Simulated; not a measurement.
# Work function of Pb(110): what the settings cost and change, part 2 of 2

How far do functional and pseudopotentials move the work function of Pb(110), and at what cost?

Plane-wave DFT, PBE, built-in PAW (the session's first sound run).

So far, work function, upper face (eV): step 2 (slab, setting PBE, built-in PAW (420 eV)) 3.70; step 3 (LDA) 4.00; step 4 (PBEsol) 3.78; step 5 (RPBE) 3.56; step 6 (r2SCAN) 3.76.

### 8. Slab

This step: plane-wave DFT, PBE, norm-conserving.

The input, input.yaml:

```yaml
crystal:
  lattice:
    - [4.95, 0.0, 0.0]
    - [0.0, 3.5001785669, 0.0]
    - [0.0, 0.0, 28.5005357006]
  atoms:
    - { symbol: Pb, position: [0.0, 0.0, 0.3157835381] }
    - { symbol: Pb, position: [0.5, 0.5, 0.3771890254] }
    - { symbol: Pb, position: [0.0, 0.0, 0.4385945127] }
    - { symbol: Pb, position: [0.5, 0.5, 0.5] }
    - { symbol: Pb, position: [0.0, 0.0, 0.5614054873] }
    - { symbol: Pb, position: [0.5, 0.5, 0.6228109746] }
    - { symbol: Pb, position: [0.0, 0.0, 0.6842164619] }
kpoints:
  mp_grid: { grid: [8, 12, 1] }
hamiltonian:
  xc: pbe
  pseudopotentials: { kind: nc }
scf:
  occupations: { method: fermi_dirac, width: 0.1 }
  convergence: { dr2_threshold: 1.0e-09 }
efield:
  axis: 3
  dipole_correction: true
  ramp_position: 0.97
  ramp_width: 0.06
output:
  write_potential: true
  write_density: true
  volumetric_format: npy
```

Launch:

```console
> dft run input.yaml --threads 2 --pin off --max-ram 3072MiB --backend cpu --events-out ev --progress --plain --runs-dir out
```

Numbers of over 12 decimals in the logs are rounded to 6 here.

The program printed:

```text
[...]
Crystal: 7 atoms, lattice volume = 493.797 Å³
Basis set: ecut = 850 eV, 27841 PW (Γ)
Bands: 59, of which v1, the nominal top of the filled ones, is band 49 counted from 1 (48 counted from 0)
Symmetry: 4 space group operations
k-points: 35 of 96
[...]
k-point 0: bands = [... 45 lower, 1.4736, 1.8000, 2.4294, 2.8979, 3.3409, 3.8884, 4.7985, 5.0996, ... 6 higher]
  k-point 1: bands = [... 45 lower, 1.4990, 1.8940, 2.5012, 2.9208, 3.4200, 3.9816, 4.2969, 4.8225, ... 6 higher]
  k-point 2: bands = [... 45 lower, 1.5056, 2.1718, 2.5772, 2.8848, 3.0634, 3.6493, 3.7021, 4.2811, ... 6 higher]
  k-point 34: bands = [... 45 lower, -0.3732, 0.5811, 0.6539, 1.4095, 1.9971, 2.1297, 3.2272, 3.4339, ... 6 higher]
[key lines of the parts left out:]
SCF converged after 9 iterations
Free energy (F): -15782.066489 eV
Fermi energy:    2.805931 eV
Dipole field:    D = -0.000001 V/Å  (p = -0.000004 e·Å, saw-weighted, corrected)
Work function:   Φ+ = 3.6971 eV   Φ− = 3.6971 eV
```

Wall time 9.8 min (2 threads of Arm Neoverse N1, shared host); peak memory 2 GiB; 18 min of CPU time.

The work function is 3.697 eV, -0.003 eV from the run “PBE, built-in PAW (420 eV)”, at 3.9 times its CPU time.

### 9. Run

This step: plane-wave DFT, LDA, norm-conserving.

input.yaml, as its differences from that of step 8:

```diff
@@ -16,3 +16,3 @@
 hamiltonian:
-  xc: pbe
+  xc: lda
   pseudopotentials: { kind: nc }
```

The program printed:

```text
[...]
Crystal: 7 atoms, lattice volume = 493.797 Å³
Basis set: ecut = 761.918815 eV, 23601 PW (Γ)
Bands: 59, of which v1, the nominal top of the filled ones, is band 49 counted from 1 (48 counted from 0)
Symmetry: 4 space group operations
k-points: 35 of 96
[...]
k-point 0: bands = [... 45 lower, 1.1413, 1.4786, 2.1116, 2.5496, 3.0111, 3.5615, 4.4530, 4.7546, ... 6 higher]
  k-point 1: bands = [... 45 lower, 1.1655, 1.5722, 2.1826, 2.5707, 3.0896, 3.6540, 3.9682, 4.4732, ... 6 higher]
  k-point 2: bands = [... 45 lower, 1.1689, 1.8487, 2.2532, 2.5302, 2.7512, 3.3169, 3.3841, 3.9540, ... 6 higher]
  k-point 34: bands = [... 45 lower, -0.6850, 0.2663, 0.3377, 1.0850, 1.6756, 1.8050, 2.9129, 3.1036, ... 6 higher]
[key lines of the parts left out:]
SCF converged after 9 iterations
Free energy (F): -13382.099620 eV
Fermi energy:    2.468603 eV
Dipole field:    D = 0.000000 V/Å  (p = 0.000000 e·Å, saw-weighted, corrected)
Work function:   Φ+ = 4.0068 eV   Φ− = 4.0068 eV
```

Run time: 5.4 min. Hardware: 2 threads; peak memory 2.4 GiB; 10 min of CPU time.

The work function is 4.007 eV, +0.307 eV from the run “PBE, built-in PAW (420 eV)”, at 2.2 times its CPU time.

### 10. Run, setting PBE, all layers relaxed

This step: plane-wave DFT, PBE, built-in PAW.

input.yaml, as its differences from that of step 9:

```diff
@@ -16,4 +16,3 @@
 hamiltonian:
-  xc: lda
-  pseudopotentials: { kind: nc }
+  xc: pbe
 scf:
@@ -26,2 +25,5 @@
   ramp_width: 0.06
+relax:
+  f_tol: 0.01
+  max_steps: 40
 output:
```

The program printed:

```text
[...]
Crystal: 7 atoms, lattice volume = 493.797 Å³
Basis set: ecut = 420 eV, 9657 PW (Γ), exchange–correlation on 72×48×384 points (8 copies of the dense FFT grid, shifted against one another)
Bands: 59, of which v1, the nominal top of the filled ones, is band 49 counted from 1 (48 counted from 0)
Symmetry: 4 space group operations
k-points: 35 of 96
[...]
atoms:
    - { symbol: Pb, position: [0.0, 0.0, 0.316519] }
    - { symbol: Pb, position: [0.5, 0.5, 0.370559] }
    - { symbol: Pb, position: [0.0, 0.0, 0.435404] }
    - { symbol: Pb, position: [0.5, 0.5, 0.500000] }
    - { symbol: Pb, position: [0.0, 0.0, 0.564596] }
    - { symbol: Pb, position: [0.5, 0.5, 0.629441] }
    - { symbol: Pb, position: [0.0, 0.0, 0.683481] }
[key lines of the parts left out:]
SCF converged after 6 iterations
Free energy (F): -83344.186839 eV
Fermi energy:    2.583956 eV
Dipole field:    D = -0.000000 V/Å  (p = -0.000000 e·Å, saw-weighted, corrected)
Work function:   Φ+ = 3.7304 eV   Φ− = 3.7304 eV
```

The job ended after 6.7 min (2 threads; peak memory 1.1 GiB).

The relaxation took 4 steps and lowered the energy by 0.083 eV; the largest force on the free atoms ends at 0.0020 eV/Å.

The work function is 3.730 eV, +0.030 eV from the run “PBE, built-in PAW (420 eV)”, at 2.7 times its CPU time.

### 11. Run

This step: plane-wave DFT, PBE, fully relativistic PAW with spin-orbit coupling.

input.yaml, as its differences from that of step 10:

```diff
@@ -17,2 +17,3 @@
   xc: pbe
+  pseudopotentials: { kind: paw_fr }
 scf:
@@ -25,5 +26,5 @@
   ramp_width: 0.06
-relax:
-  f_tol: 0.01
-  max_steps: 40
+magnetization:
+  noncollinear: true
+  spin_orbit: true
 output:
```

The program printed:

```text
[...]
non-collinear run that drives no moment, with spin-orbit: no starting moment large enough to seed its density (crystal.atoms[].spin), no starting occupations that ask for one, no magnetisation constraint and no magnetic field, so the semilocal B_xc is pinned to zero
Crystal: 7 atoms, lattice volume = 493.797 Å³
[...]
k-point 1: bands = [... 94 lower, 2.2690, 2.2690, 2.5467, 2.5467, 3.2664, 3.2664, 3.4653, 3.4653, ... 16 higher]
  k-point 2: bands = [... 94 lower, 2.3455, 2.3455, 2.4868, 2.4868, 2.8091, 2.8091, 3.4597, 3.4597, ... 16 higher]
  k-point 34: bands = [... 94 lower, 0.2447, 0.2447, 0.7313, 0.7313, 2.0087, 2.0087, 2.0465, 2.0465, ... 16 higher]
[key lines of the parts left out:]
SCF converged after 10 iterations
Magnetization: |M| = 0.0000 μB,  M = (+0.0000, +0.0000, +0.0000) μB
Free energy (F): -83615.089829 eV
Fermi energy:    2.541521 eV
Dipole field:    D = 0.000000 V/Å  (p = 0.000000 e·Å, saw-weighted, corrected)
Work function:   Φ+ = 3.7214 eV   Φ− = 3.7213 eV
```

The job ended after 19 min (2 threads; peak memory 2.7 GiB).

The work function is 3.721 eV, +0.021 eV from the run “PBE, built-in PAW (420 eV)”, at 7.8 times its CPU time.

### 12. Comparing the runs

Times are for 2 threads of Arm Neoverse N1, shared host. Results by setting:

```tsv
no.	setting	work function, upper face (eV)	time	memory (GiB)
1	PBE, built-in PAW (420 eV)	3.700	2.6 min	1.3
2	LDA, built-in PAW (420 eV)	4.003	2.5 min	1.3
3	PBEsol, built-in PAW (420 eV)	3.778	2.6 min	1.3
4	RPBE, built-in PAW (420 eV)	3.561	2.6 min	1.3
5	r2SCAN, built-in PAW (500 eV)	3.758	6.1 min	2.2
6	PBE, norm-conserving (850 eV)	3.697	9.8 min	2.0
7	LDA, norm-conserving (762 eV)	4.007	5.4 min	2.4
8	PBE, all layers relaxed	3.730	6.7 min	1.1
9	PBE with spin-orbit coupling (420 eV)	3.721	19 min	2.7
```

### 13. The same run with other settings

This step: plane-wave DFT, PBE, built-in PAW.

An input spoilt on purpose, to show how the run answers: it repeats the earlier run “PBE, built-in PAW (420 eV)” with efield.amplitude to 1.5, and scf.max_iter set to 50; its output block differs too.

input.yaml, as its differences from that of step 11:

```diff
@@ -17,3 +17,2 @@
   xc: pbe
-  pseudopotentials: { kind: paw_fr }
 scf:
@@ -21,2 +20,3 @@
   convergence: { dr2_threshold: 1.0e-09 }
+  max_iter: 50
 efield:
@@ -26,5 +26,3 @@
   ramp_width: 0.06
-magnetization:
-  noncollinear: true
-  spin_orbit: true
+  amplitude: 1.5
 output:
```

The program printed:

```text
[...]
Crystal: 7 atoms, lattice volume = 493.797 Å³
Basis set: ecut = 420 eV, 9657 PW (Γ)
Bands: 59, of which v1, the nominal top of the filled ones, is band 49 counted from 1 (48 counted from 0)
Symmetry: 4 space group operations
k-points: 35 of 96
[...]
SCF iter   1: F=—  HF=-83347.219752 eV  |F-HF|=—  |Δ(HF+E_count)|=         —  Δρ=1.07e-2  dr2=3.47e1  ethr=3.10e-3  p=2.381 e·Å  D=8.72e-1 V/Å  ΔV_dip=-24.86 eV  dr2_dipole=1.86e1  V_vac-E_F(+/−)=13.79/4.37 eV  ⟨swp⟩=10.0  Hψ=9809  notcnv=0
[...]
SCF iter  12: F=-83345.595833 eV  HF=-83345.595833 eV  |F-HF|=1.02e-10  |Δ(HF+E_count)|=   2.44e-9  Δρ=1.73e-7  dr2=2.54e-10  ethr=1.02e-12  p=2.024 e·Å  D=7.42e-1 V/Å  ΔV_dip=-21.14 eV  dr2_dipole=3.81e-11  V_vac-E_F(+/−)=12.96/0.18 eV  ⟨swp⟩=11.5  Hψ=8397  notcnv=0
WARN: efield: at this solve's end the planar-averaged density reaches 4.85e-4 e/Å³ inside the ramp window [0.9349, 0.1558] (bound 1e-5 e/Å³); the window's nearer edge stands 4.56 Å from this solve's nearest atom along the axis. Its free energy, forces, stress, dipole, levels and responses can be off, and this figure does not tell by how much. The cell may have no vacuum along `efield.axis`. A short vacuum, a low `basis.ecutwfc` or `basis.ecutrho_ratio` and negative occupations (`scf.occupations.method`) can put density there. See the manual's quickstart, § The vacuum guard
SCF 1 converged in 12 iterations: F = -83345.595833 eV  dr2 = 2.54e-10
[...]
SCF converged after 12 iterations
Free energy (F): -83345.595833 eV
[...]
Internal energy: -83345.451872 eV  (E = F + TS)
E sigma→0 (E₀):  -83345.523852 eV
Entropy (-TS):   -0.143962 eV (-20.566 meV/atom)
Fermi energy:    2.290383 eV
Dipole field:    D = 0.741599 V/Å  (p = 2.023745 e·Å, saw-weighted, corrected)
Work function:   not extracted (applied field tilts the vacuum); planar V_es + V_field profile in the machine report
[...]
Vacuum region:   at the solve's end the planar-averaged density reaches 4.85e-4 e/Å³ inside the ramp window [0.9349, 0.1558] (bound 1e-5 e/Å³)
[...]
--- Band table (eV; the first three rows and the last of 35) ---
  k-point 0: bands = [... 45 lower, 0.9663, 1.2869, 1.8252, 2.3983, 2.8334, 2.9179, 3.6168, 4.4406, ... 6 higher]
  k-point 1: bands = [... 45 lower, 0.9929, 1.3809, 1.8950, 2.4278, 2.9124, 2.9934, 3.7065, 3.7766, ... 6 higher]
  k-point 2: bands = [... 45 lower, 1.0044, 1.6585, 1.9999, 2.3653, 2.5475, 3.1069, 3.1414, 3.3089, ... 6 higher]
  k-point 34: bands = [... 45 lower, -0.8926, 0.0731, 0.1379, 0.9022, 1.4842, 1.6131, 2.7195, 2.9348, ... 6 higher]
```

It took 2.6 min on 2 threads; peak memory 1.3 GiB.

In so strong a field the program warns of density in the ramp of the sawtooth; these numbers are not the system's.

### 14. Outcome

```
work function, PBE, built-in PAW (420 eV)              : 3.700 eV
work function, LDA, built-in PAW (420 eV)              : 4.003 eV
work function, RPBE, built-in PAW (420 eV)             : 3.561 eV
work function, r2SCAN, built-in PAW (500 eV)           : 3.758 eV
work function, LDA, norm-conserving (762 eV)         : 4.007 eV
work function, PBE, all layers relaxed               : 3.730 eV
work function, PBE with spin-orbit coupling (420 eV) : 3.721 eV
```

In words: PBE on the default files gives 3.70 eV, and the settings tried spread the value from 3.56 to 4.01 eV. At one geometry LDA lies 0.30 eV above PBE. The choice of pseudopotentials moves the PBE value by 0.003 eV. Relaxing the layers changes it by +0.030 eV. Spin-orbit coupling, on the fully relativistic files, changes it by +0.02 eV. The ladder's slabs use the tabulated experimental lattice constant (two decimals; a low-temperature value for the alkali metals).

[Logs are printed without paths, hosts, clocks, repeated set-up lines and the standing remarks that a program may print on its own settings, such as how far it seeks lower states.]

[Hosts, paths, dates, database ids (printed as entryN), source tags and the programs' standing remarks are cut or masked in the printed files.]

[Maps of the electrostatic potential energy from the program leave out the sawtooth potential of an applied field or a dipole correction, so their vacuum need not be flat; planar profiles and work functions include it.]
